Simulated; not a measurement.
## MgO(001) slab, 2 layers: heat capacity C_V against temperature, fitted and tested on a withheld row

System: MgO(001) slab, 2 layers, 2 Mg and 2 O in the cell. Cell as run: a = 2.877, b = 2.877, c = 28.010 Å, angles 90.0, 90.0, 90.0°, 4 atoms. From the study “Lattice dynamics of MgO(001) slab, 2 layers”.

Method: DFT PBEsol, scalar-relativistic, plane waves, PAW; PAW set soft_1. Settings shared by all rows: cutoff 420 eV, 8×8×1 k-mesh, 4×4×1 q-mesh, fixed occupations, PAW set soft 1. Values taken over the cell's volume include its vacuum. The program's warnings: phonon interpolation lacks quadrupole term and symmetry narrowed by fft grid. Without the field, the optical modes at Γ span 215 to 551 cm⁻¹. In a sheet or slab the interpolated bending branch near Γ is rough, since the rotational sum rule isn't imposed. The starting cell was built on a prototype and not taken from a measurement. These are harmonic frequencies at zero temperature: anharmonic shifts, linewidths and thermal expansion are left out.

Harmonic thermodynamic functions per atom, from the density of states. Interpolated from a 4×4×1 q mesh.

Results; the value marked ? is withheld:

```tsv
temperature (K)	heat capacity C_V (J/mol-atom/K)
0	0.00
100	5.03
200	13.82
300	18.60
400	20.98
500	22.27
600	23.03
700	23.51
800	23.83
900	?
1000	24.22
```

**Question.** What heat capacity C_V should the row at temperature = 900 K hold? Fit a suitable law to the other rows.

**Law.** At high temperature the harmonic heat capacity approaches 3R as C_V = 3R (1 − Θ²/20T²), a straight line in 1/T², with Θ the second-moment Debye temperature. Only rows above 0.85 × 3R are used. In symbols, C_V = c0 + c1 (10⁴/T²), with heat capacity C_V in J/mol-atom/K.

**Fit.** Least squares on 5 rows: the means are 0.0227622 for 10⁴/T² and 23.372 for the value; the sums about the means are Sxx = 5.4166e-4 and Sxy = -0.0351275. So c1 = Sxy/Sxx = -64.8521 and c0 = 23.372 − c1 × 0.0227622 = 24.8482.

```tsv
temperature (K)	10⁴/T²	computed	fit	computed − fit
500	0.04	22.27	22.254	0.016
600	0.027778	23.03	23.047	-0.017
700	0.020408	23.51	23.525	-0.015
800	0.015625	23.83	23.835	-0.005
1000	0.01	24.22	24.200	0.020
```

The intercept, 24.85, stands against 3R = 24.94 J/(mol K). From the slope, Θ = √(−20 × 10⁴ c1 / c0) = 722 K. The 1/T⁴ term that the line leaves out flattens the slope, so this Θ is somewhat low.

**Prediction.** At temperature = 900 K, 10⁴/T² = 0.012346, so the law predicts 24.048 J/mol-atom/K. The computed value is 24.06 J/mol-atom/K, 0.012 above the prediction (0.1 % of it). The row lies between fitted rows, so this is an interpolation. The miss is about equal to the rms residual of the fit, 0.015.

The run (DFPT phonons, PBEsol, MgO, 4 atoms, k-mesh 8×8×1, cutoff 420 eV, q-mesh 4×4×1) took 2 min on 8 threads of Arm Neoverse V2, shared host.

[Logs are printed without paths, hosts, clocks, repeated set-up lines and the standing remarks that a program may print on its own settings, such as how far it seeks lower states.]

[Hosts, paths, dates, database ids (printed as entryN), source tags and the programs' standing remarks are cut or masked in the printed files.]
